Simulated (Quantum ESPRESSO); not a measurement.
# Carriers in K3SeF (invented, antiperovskite type), part 4 of 5

Aim: where do the bands of K3SeF (invented, antiperovskite type) have their extrema, how heavy are electrons and holes, and what Seebeck coefficient follows?

Quantum ESPRESSO 7.5; DFT PBE, scalar-relativistic, plane waves, GBRV ultrasoft pseudopotentials.

So far, gap on the ground-state mesh (eV): step 2 (a first look on a coarse mesh) 1.70; step 3 (relaxing cell and atoms, occupations fixed, SCF threshold …) 1.90. The relaxed cell has a = 6.173 Å (conventional setting).

## (5) Band mesh and path

Transport needs the bands over the whole zone. They are solved at fixed density on 8×8×8 points, with empty bands.

nscf.in reads:

```
&CONTROL
  verbosity = 'high'
  calculation = 'nscf'
  prefix      = 'x'
  outdir      = './tmp'
  pseudo_dir  = './pseudo'
/
&SYSTEM
  nbnd = 31
  ibrav       = 0
  nat         = 5
  ntyp        = 3
  ecutwfc     = 45.0
  ecutrho     = 270.0
  occupations = 'fixed'
/
&ELECTRONS
  diago_full_acc = .true.
  diago_thr_init = 1.0d-9
  conv_thr         = 1.0d-12
  mixing_beta      = 0.7
  electron_maxstep = 100
/
ATOMIC_SPECIES
 F      18.9984  F.upf
 Se     78.9710  Se.upf
 K      39.0983  K.upf
CELL_PARAMETERS angstrom
     6.172543068    0.000000000    0.000000000
     0.000000000    6.172543068    0.000000000
     0.000000000    0.000000000    6.172543068
ATOMIC_POSITIONS crystal
 F      0.000000000   0.000000000   0.000000000
 Se     0.500000000   0.500000000   0.500000000
 K      0.500000000   0.500000000   0.000000000
 K      0.500000000   0.000000000   0.500000000
 K      0.000000000   0.500000000   0.500000000
K_POINTS automatic
 8 8 8 0 0 0
```

On the command line:

```
OMP_NUM_THREADS=1 mpirun -n 4 pw.x -nk 4 -in nscf.in > nscf.out
```

Output:

```text
[banner, memory and clock lines left out]
Program PWSCF v.7.5

     Atomic positions and unit cell read from directory:
     ./tmp/x.save/

     Message from routine setup:
     using ibrav=0 with symmetry is DISCOURAGED, use correct ibrav instead

     G-vector sticks info

     bravais-lattice index     =            0
     lattice parameter (alat)  =      11.6644  a.u.
     unit-cell volume          =    1587.0441 (a.u.)^3
     number of atoms/cell      =            5
     number of atomic types    =            3
     number of electrons       =        40.00
     number of Kohn-Sham states=           31
     kinetic-energy cutoff     =      45.0000  Ry
     charge density cutoff     =     270.0000  Ry
     Exchange-correlation=  SLA  PW   PBX  PBC
                           (   1   4   3   4   0   0   0)

     celldm(1)=  11.664416  celldm(2)=   0.000000  celldm(3)=   0.000000
     celldm(4)=   0.000000  celldm(5)=   0.000000  celldm(6)=   0.000000

     crystal axes: (cart. coord. in units of alat)
               a(1) = (   1.000000   0.000000   0.000000 )
               a(2) = (   0.000000   1.000000   0.000000 )
               a(3) = (   0.000000   0.000000   1.000000 )

     reciprocal axes: (cart. coord. in units 2 pi/alat)
               b(1) = (  1.000000  0.000000  0.000000 )
               b(2) = (  0.000000  1.000000  0.000000 )
               b(3) = (  0.000000  0.000000  1.000000 )

     PseudoPot. # 1 for F  read from file:
     ./pseudo/F.upf
     Pseudo is Ultrasoft, Zval =  7.0
     Using radial grid of  799 points,  4 beta functions with:
                l(1) =   0
                l(2) =   0
                l(3) =   1
                l(4) =   1
     Q(r) pseudized with  8 coefficients,  rinner =    0.950   0.950   0.950

     PseudoPot. # 2 for Se read from file:
     ./pseudo/Se.upf
     Pseudo is Ultrasoft + core correction, Zval =  6.0
     Using radial grid of  877 points,  6 beta functions with:
                l(1) =   0
                l(2) =   0
                l(3) =   1
                l(4) =   1
                l(5) =   2
                l(6) =   2
     Q(r) pseudized with  8 coefficients,  rinner =    1.300   1.300   1.300
                                                       1.300   1.300

     PseudoPot. # 3 for K  read from file:
     ./pseudo/K.upf
     Pseudo is Ultrasoft + core correction, Zval =  9.0
     Using radial grid of  841 points,  6 beta functions with:
                l(1) =   0
                l(2) =   0
                l(3) =   1
                l(4) =   1
                l(5) =   2
                l(6) =   2
     Q(r) pseudized with  6 coefficients,  rinner =    1.500   1.500   1.500
                                                       1.500   1.500

     atomic species   valence    mass     pseudopotential
     F                 7.00    18.99840     F ( 1.00)
     Se                6.00    78.97100     Se( 1.00)
     K                 9.00    39.09830     K ( 1.00)

     48 Sym. Ops., with inversion, found

   Cartesian axes

     site n.     atom                  positions (alat units)
         1        F      tau(   1) = (   0.0000000   0.0000000   0.0000000  )
         2        Se     tau(   2) = (   0.5000000   0.5000000   0.5000000  )
         3        K      tau(   3) = (   0.5000000   0.5000000   0.0000000  )
         4        K      tau(   4) = (   0.5000000   0.0000000   0.5000000  )
         5        K      tau(   5) = (   0.0000000   0.5000000   0.5000000  )

   Crystallographic axes

     site n.     atom                  positions (cryst. coord.)
         1        F      tau(   1) = (  0.0000000  0.0000000  0.0000000  )
         2        Se     tau(   2) = (  0.5000000  0.5000000  0.5000000  )
         3        K      tau(   3) = (  0.5000000  0.5000000  0.0000000  )
         4        K      tau(   4) = (  0.5000000  0.0000000  0.5000000  )
         5        K      tau(   5) = (  0.0000000  0.5000000  0.5000000  )

     number of k points=    35
                       cart. coord. in units 2pi/alat
        k(    1) = (   0.0000000   0.0000000   0.0000000), wk =   0.0039062
        k(    2) = (   0.0000000   0.0000000   0.1250000), wk =   0.0234375
        k(    3) = (   0.0000000   0.0000000   0.2500000), wk =   0.0234375
        k(    4) = (   0.0000000   0.0000000   0.3750000), wk =   0.0234375
        k(    5) = (   0.0000000   0.0000000  -0.5000000), wk =   0.0117188
        k(    6) = (   0.0000000   0.1250000   0.1250000), wk =   0.0468750
        [...]

                       cryst. coord.
        k(    1) = (   0.0000000   0.0000000   0.0000000), wk =   0.0039062
        k(    2) = (   0.0000000   0.0000000   0.1250000), wk =   0.0234375
        k(    3) = (   0.0000000   0.0000000   0.2500000), wk =   0.0234375
        k(    4) = (   0.0000000   0.0000000   0.3750000), wk =   0.0234375
        k(    5) = (   0.0000000   0.0000000  -0.5000000), wk =   0.0117188
        k(    6) = (   0.0000000   0.1250000   0.1250000), wk =   0.0468750
        [...]

     Dense  grid:   119009 G-vectors     FFT dimensions: (  64,  64,  64)

     Smooth grid:    64589 G-vectors     FFT dimensions: (  50,  50,  50)

     Dynamical RAM for                 wfc:       3.83 MB

     Dynamical RAM for     wfc (w. buffer):       3.83 MB

     Dynamical RAM for           str. fact:       5.45 MB

     Dynamical RAM for           local pot:       0.00 MB

     Dynamical RAM for          nlocal pot:       9.88 MB

     Dynamical RAM for                qrad:       3.96 MB

     Dynamical RAM for          rho,v,vnew:      11.45 MB

     Dynamical RAM for           G-vectors:       7.30 MB

     Dynamical RAM for          h,s,v(r/c):       0.18 MB

     Dynamical RAM for          <psi|beta>:       0.04 MB

     Dynamical RAM for                 psi:       7.65 MB

     Dynamical RAM for                hpsi:       7.65 MB

     Dynamical RAM for                spsi:       7.65 MB

     Dynamical RAM for      wfcinit/wfcrot:       7.68 MB

     Dynamical RAM for           addusdens:      87.16 MB

     The potential is recalculated from file :
     ./tmp/x.save/charge-density

     Starting wfcs are   32 randomized atomic wfcs

     Band Structure Calculation
     Davidson diagonalization with overlap

     Computing kpt #:     1  of     9 on this pool
     c_bands:  2 eigenvalues not converged

     Computing kpt #:     2  of     9 on this pool
     c_bands:  2 eigenvalues not converged

     Computing kpt #:     3  of     9 on this pool

     Computing kpt #:     4  of     9 on this pool

     Computing kpt #:     5  of     9 on this pool

     Computing kpt #:     6  of     9 on this pool
     c_bands:  1 eigenvalues not converged

     Computing kpt #:     7  of     9 on this pool

     Computing kpt #:     8  of     9 on this pool

     Computing kpt #:     9  of     9 on this pool

     ethr =  1.00E-09,  avg # of iterations = 89.2

     End of band structure calculation

          k = 0.0000 0.0000 0.0000 (  8217 PWs)   bands (ev):

   -29.5131 -29.5011 -29.5011 -18.4084 -13.0837 -13.0837 -13.0837 -13.0503
   -13.0503 -13.0503 -12.9047 -12.9047 -12.9047  -9.9263  -0.1125  -0.1125
    -0.1125   0.3151   0.3151   0.3151   2.2173   4.7728   4.7728   5.2731
     5.2731   5.2731   6.9985   6.9985   6.9985   7.8674   7.8678

          k = 0.0000 0.0000 0.1250 (  8137 PWs)   bands (ev):

   -29.5127 -29.5015 -29.5011 -18.4084 -13.0822 -13.0819 -13.0819 -13.0509
   -13.0509 -13.0505 -12.9163 -12.9057 -12.9057  -9.9014  -0.1228  -0.1105
    -0.1105   0.1960   0.3043   0.3043   2.3344   4.7386   4.8493   5.2913
     5.2913   5.2988   6.7306   7.0396   7.0396   7.7788   7.8408

          k = 0.0000 0.0000 0.2500 (  8121 PWs)   bands (ev):

   -29.5115 -29.5026 -29.5011 -18.4084 -13.0782 -13.0772 -13.0772 -13.0527
   -13.0527 -13.0509 -12.9452 -12.9084 -12.9084  -9.8414  -0.1596  -0.1053
    -0.1053  -0.0464   0.2781   0.2781   2.6332   4.5315   5.0716   5.3325
     5.3325   5.3658   6.4872   7.1573   7.1573   7.5296   7.5710

          k = 0.0000 0.0000 0.3750 (  8065 PWs)   bands (ev):

   -29.5100 -29.5041 -29.5011 -18.4084 -13.0717 -13.0712 -13.0712 -13.0557
   -13.0557 -13.0512 -12.9756 -12.9112 -12.9112  -9.7815  -0.3117  -0.1420
    -0.0994  -0.0994   0.2516   0.2516   3.0431   4.1042   5.3697   5.3697
     5.4042   5.4419   6.4752   6.9026   7.3163   7.3163   7.3690

     [... levels at further points cut ...]
          k =-0.5000-0.5000-0.5000 (  8144 PWs)   bands (ev):

   -29.5050 -29.5050 -29.5050 -18.4083 -13.2201 -13.0977 -13.0977 -13.0977
   -13.0200 -13.0200 -13.0200 -12.8572 -12.8572  -9.4503  -0.4578  -0.4578
    -0.4578  -0.1221  -0.1221  -0.1221   4.9020   4.9020   4.9020   5.0018
     5.4807   5.4807   5.4807   6.9951   6.9951   6.9951   7.1530

     highest occupied, lowest unoccupied level (ev):     0.3151    2.2173

     XML data file, pseudopotentials, collected wavefunctions
```

Run time: 35 s. Hardware: 4 MPI ranks of AMD EPYC 9R14 (Zen 4), shared host; peak memory 0.17 GiB; 2.3 min of CPU time.

This step gave:

```
gap on the band mesh : 1.902 eV
```

## (6) Bands along a path

The levels are followed along a path through the zone.

A path through the symmetry points, for the eye.

bands.in, as its differences from nscf.in of step 5:

```diff
@@ -2,3 +2,3 @@
   verbosity = 'high'
-  calculation = 'nscf'
+  calculation = 'bands'
   prefix      = 'x'
@@ -37,3 +37,12 @@
  K      0.000000000   0.500000000   0.500000000
-K_POINTS automatic
- 8 8 8 0 0 0
+K_POINTS crystal
+ 50
+   0.000000000  0.000000000  0.000000000 1
+   0.000000000  0.062500000  0.000000000 1
+   0.000000000  0.125000000  0.000000000 1
+   0.000000000  0.187500000  0.000000000 1
+   0.000000000  0.250000000  0.000000000 1
+   0.000000000  0.312500000  0.000000000 1
+   0.000000000  0.375000000  0.000000000 1
+   0.000000000  0.437500000  0.000000000 1
+      [... 42 more points cut here ...]
```

On the command line:

```
OMP_NUM_THREADS=1 mpirun -n 4 pw.x -nk 4 -in bands.in > bands.out
```

Output:

```text
[banner, memory and clock lines left out]
Program PWSCF v.7.5

     Atomic positions and unit cell read from directory:
     ./tmp/x.save/

     Message from routine setup:
     using ibrav=0 with symmetry is DISCOURAGED, use correct ibrav instead

     G-vector sticks info

     bravais-lattice index     =            0
     lattice parameter (alat)  =      11.6644  a.u.
     unit-cell volume          =    1587.0441 (a.u.)^3
     number of atoms/cell      =            5
     number of atomic types    =            3
     number of electrons       =        40.00
     number of Kohn-Sham states=           31
     kinetic-energy cutoff     =      45.0000  Ry
     charge density cutoff     =     270.0000  Ry
     Exchange-correlation=  SLA  PW   PBX  PBC
                           (   1   4   3   4   0   0   0)

     celldm(1)=  11.664416  celldm(2)=   0.000000  celldm(3)=   0.000000
     celldm(4)=   0.000000  celldm(5)=   0.000000  celldm(6)=   0.000000

     crystal axes: (cart. coord. in units of alat)
               a(1) = (   1.000000   0.000000   0.000000 )
               a(2) = (   0.000000   1.000000   0.000000 )
               a(3) = (   0.000000   0.000000   1.000000 )

     reciprocal axes: (cart. coord. in units 2 pi/alat)
               b(1) = (  1.000000  0.000000  0.000000 )
               b(2) = (  0.000000  1.000000  0.000000 )
               b(3) = (  0.000000  0.000000  1.000000 )

     PseudoPot. # 1 for F  read from file:
     ./pseudo/F.upf
     Pseudo is Ultrasoft, Zval =  7.0
     Using radial grid of  799 points,  4 beta functions with:
                l(1) =   0
                l(2) =   0
                l(3) =   1
                l(4) =   1
     Q(r) pseudized with  8 coefficients,  rinner =    0.950   0.950   0.950

     PseudoPot. # 2 for Se read from file:
     ./pseudo/Se.upf
     Pseudo is Ultrasoft + core correction, Zval =  6.0
     Using radial grid of  877 points,  6 beta functions with:
                l(1) =   0
                l(2) =   0
                l(3) =   1
                l(4) =   1
                l(5) =   2
                l(6) =   2
     Q(r) pseudized with  8 coefficients,  rinner =    1.300   1.300   1.300
                                                       1.300   1.300

     PseudoPot. # 3 for K  read from file:
     ./pseudo/K.upf
     Pseudo is Ultrasoft + core correction, Zval =  9.0
     Using radial grid of  841 points,  6 beta functions with:
                l(1) =   0
                l(2) =   0
                l(3) =   1
                l(4) =   1
                l(5) =   2
                l(6) =   2
     Q(r) pseudized with  6 coefficients,  rinner =    1.500   1.500   1.500
                                                       1.500   1.500

     atomic species   valence    mass     pseudopotential
     F                 7.00    18.99840     F ( 1.00)
     Se                6.00    78.97100     Se( 1.00)
     K                 9.00    39.09830     K ( 1.00)

     48 Sym. Ops., with inversion, found

   Cartesian axes

     site n.     atom                  positions (alat units)
         1        F      tau(   1) = (   0.0000000   0.0000000   0.0000000  )
         2        Se     tau(   2) = (   0.5000000   0.5000000   0.5000000  )
         3        K      tau(   3) = (   0.5000000   0.5000000   0.0000000  )
         4        K      tau(   4) = (   0.5000000   0.0000000   0.5000000  )
         5        K      tau(   5) = (   0.0000000   0.5000000   0.5000000  )

   Crystallographic axes

     site n.     atom                  positions (cryst. coord.)
         1        F      tau(   1) = (  0.0000000  0.0000000  0.0000000  )
         2        Se     tau(   2) = (  0.5000000  0.5000000  0.5000000  )
         3        K      tau(   3) = (  0.5000000  0.5000000  0.0000000  )
         4        K      tau(   4) = (  0.5000000  0.0000000  0.5000000  )
         5        K      tau(   5) = (  0.0000000  0.5000000  0.5000000  )

     number of k points=    50
                       cart. coord. in units 2pi/alat
        k(    1) = (   0.0000000   0.0000000   0.0000000), wk =   0.0400000
        k(    2) = (   0.0000000   0.0625000   0.0000000), wk =   0.0400000
        k(    3) = (   0.0000000   0.1250000   0.0000000), wk =   0.0400000
        k(    4) = (   0.0000000   0.1875000   0.0000000), wk =   0.0400000
        k(    5) = (   0.0000000   0.2500000   0.0000000), wk =   0.0400000
        k(    6) = (   0.0000000   0.3125000   0.0000000), wk =   0.0400000
        [...]

                       cryst. coord.
        k(    1) = (   0.0000000   0.0000000   0.0000000), wk =   0.0400000
        k(    2) = (   0.0000000   0.0625000   0.0000000), wk =   0.0400000
        k(    3) = (   0.0000000   0.1250000   0.0000000), wk =   0.0400000
        k(    4) = (   0.0000000   0.1875000   0.0000000), wk =   0.0400000
        k(    5) = (   0.0000000   0.2500000   0.0000000), wk =   0.0400000
        k(    6) = (   0.0000000   0.3125000   0.0000000), wk =   0.0400000
        [...]

     Dense  grid:   119009 G-vectors     FFT dimensions: (  64,  64,  64)

     Smooth grid:    64589 G-vectors     FFT dimensions: (  50,  50,  50)

     Dynamical RAM for                 wfc:       3.83 MB

     Dynamical RAM for     wfc (w. buffer):       3.83 MB

     Dynamical RAM for           str. fact:       5.45 MB

     Dynamical RAM for           local pot:       0.00 MB

     Dynamical RAM for          nlocal pot:       9.88 MB

     Dynamical RAM for                qrad:       3.96 MB

     Dynamical RAM for          rho,v,vnew:      11.45 MB

     Dynamical RAM for           G-vectors:       7.30 MB

     Dynamical RAM for          h,s,v(r/c):       0.18 MB

     Dynamical RAM for          <psi|beta>:       0.04 MB

     Dynamical RAM for                 psi:       7.65 MB

     Dynamical RAM for                hpsi:       7.65 MB

     Dynamical RAM for                spsi:       7.65 MB

     Dynamical RAM for      wfcinit/wfcrot:       7.68 MB

     Dynamical RAM for           addusdens:      87.16 MB

     The potential is recalculated from file :
     ./tmp/x.save/charge-density

     Starting wfcs are   32 randomized atomic wfcs

     Band Structure Calculation
     Davidson diagonalization with overlap

     Computing kpt #:     1  of    13 on this pool
     c_bands:  2 eigenvalues not converged

     Computing kpt #:     2  of    13 on this pool
     c_bands:  2 eigenvalues not converged

     Computing kpt #:     3  of    13 on this pool
     c_bands:  2 eigenvalues not converged

     Computing kpt #:     4  of    13 on this pool

     Computing kpt #:     5  of    13 on this pool

     Computing kpt #:     6  of    13 on this pool

     Computing kpt #:     7  of    13 on this pool

     Computing kpt #:     8  of    13 on this pool

     Computing kpt #:     9  of    13 on this pool

     Computing kpt #:    10  of    13 on this pool

     Computing kpt #:    11  of    13 on this pool

     Computing kpt #:    12  of    13 on this pool

     Computing kpt #:    13  of    13 on this pool

     ethr =  1.00E-09,  avg # of iterations = 94.1

     End of band structure calculation

          k = 0.0000 0.0000 0.0000 (  8217 PWs)   bands (ev):

   -29.5131 -29.5011 -29.5011 -18.4084 -13.0837 -13.0837 -13.0837 -13.0503
   -13.0503 -13.0503 -12.9047 -12.9047 -12.9047  -9.9263  -0.1125  -0.1125
    -0.1125   0.3151   0.3151   0.3151   2.2173   4.7728   4.7728   5.2731
     5.2731   5.2731   6.9985   6.9985   6.9985   7.8674   7.8678

          k = 0.0000 0.0625 0.0000 (  8153 PWs)   bands (ev):

   -29.5130 -29.5012 -29.5011 -18.4084 -13.0832 -13.0832 -13.0832 -13.0505
   -13.0505 -13.0504 -12.9076 -12.9048 -12.9048  -9.9198  -0.1151  -0.1120
    -0.1120   0.2831   0.3123   0.3123   2.2478   4.7667   4.7921   5.2779
     5.2779   5.2797   6.9076   7.0089   7.0089   7.8451   7.8627

          k = 0.0000 0.1250 0.0000 (  8137 PWs)   bands (ev):

   -29.5127 -29.5015 -29.5011 -18.4084 -13.0822 -13.0819 -13.0819 -13.0509
   -13.0509 -13.0505 -12.9163 -12.9057 -12.9057  -9.9014  -0.1228  -0.1105
    -0.1105   0.1960   0.3043   0.3043   2.3344   4.7386   4.8493   5.2913
     5.2913   5.2988   6.7306   7.0396   7.0396   7.7788   7.8408

          k = 0.0000 0.1875 0.0000 (  8105 PWs)   bands (ev):

   -29.5122 -29.5020 -29.5011 -18.4084 -13.0806 -13.0798 -13.0798 -13.0516
   -13.0516 -13.0506 -12.9294 -12.9069 -12.9069  -9.8739  -0.1358  -0.1082
    -0.1082   0.0760   0.2923   0.2923   2.4662   4.6662   4.9434   5.3107
     5.3107   5.3285   6.5764   7.0900   7.0900   7.6824   7.7580

     [... levels at further points cut ...]
          k = 0.5000 0.5000 0.0000 (  8068 PWs)   bands (ev):

   -29.5051 -29.5050 -29.5050 -18.4084 -13.1095 -13.0976 -13.0595 -13.0595
   -13.0578 -13.0578 -13.0199 -12.9223 -12.8572  -9.5988  -0.4794  -0.4794
    -0.0966  -0.0652  -0.0652   0.1892   4.1769   4.5927   4.5927   4.7646
     5.6732   5.6732   6.3782   6.6406   6.6406   7.3846   7.4570

     XML data file, pseudopotentials, collected wavefunctions
```

Run time: 53 s. Hardware: 4 MPI ranks; peak memory 0.17 GiB.

Electronic bands along the path, in eV, zero at the Fermi or highest occupied level of the dense run; v1 is the highest filled band, c1 the lowest empty one:

| point | v4 | v3 | v2 | v1 | c1 | c2 | c3 | c4 |
| --- | --- | --- | --- | --- | --- | --- | --- | --- |
| Γ | -0.43 | 0.00 | 0.00 | 0.00 | 1.90 | 4.46 | 4.46 | 4.96 |
| halfway | -0.42 | -0.36 | -0.04 | -0.04 | 2.32 | 4.22 | 4.76 | 5.02 |
| X | -0.41 | -0.41 | -0.07 | -0.07 | 3.10 | 3.39 | 5.07 | 5.07 |
| halfway | -0.41 | -0.39 | -0.32 | -0.10 | 3.48 | 3.55 | 4.69 | 5.18 |
| M | -0.41 | -0.38 | -0.38 | -0.13 | 3.86 | 4.28 | 4.28 | 4.45 |
| halfway | -0.42 | -0.38 | -0.29 | -0.07 | 2.68 | 4.41 | 4.44 | 5.10 |
| Γ | -0.43 | 0.00 | 0.00 | 0.00 | 1.90 | 4.46 | 4.46 | 4.96 |
| halfway | -0.51 | -0.35 | -0.34 | -0.34 | 3.01 | 4.54 | 4.54 | 4.81 |
| R | -0.77 | -0.44 | -0.44 | -0.44 | 4.59 | 4.59 | 4.59 | 4.69 |
| halfway | -0.45 | -0.42 | -0.40 | -0.34 | 3.72 | 3.82 | 4.71 | 5.08 |
| X | -0.41 | -0.41 | -0.07 | -0.07 | 3.10 | 3.39 | 5.07 | 5.07 |
| jump to R | -0.77 | -0.44 | -0.44 | -0.44 | 4.59 | 4.59 | 4.59 | 4.69 |
| halfway | -0.47 | -0.42 | -0.41 | -0.41 | 4.07 | 4.39 | 4.39 | 4.85 |
| M | -0.41 | -0.38 | -0.38 | -0.13 | 3.86 | 4.28 | 4.28 | 4.45 |

On this path the gap is direct, 1.90 eV, with the valence top at Γ and the conduction bottom at Γ.

(Part 4 of 5 ends here.)

[Launcher and loader lines and one remark on files are left out of these logs.]

[Logs are printed without paths, hosts, clocks, repeated set-up lines and the standing remarks that a program may print on its own settings, such as how far it seeks lower states.]

[Hosts, paths, dates, database ids (printed as entryN), source tags and the programs' standing remarks are cut or masked in the printed files.]
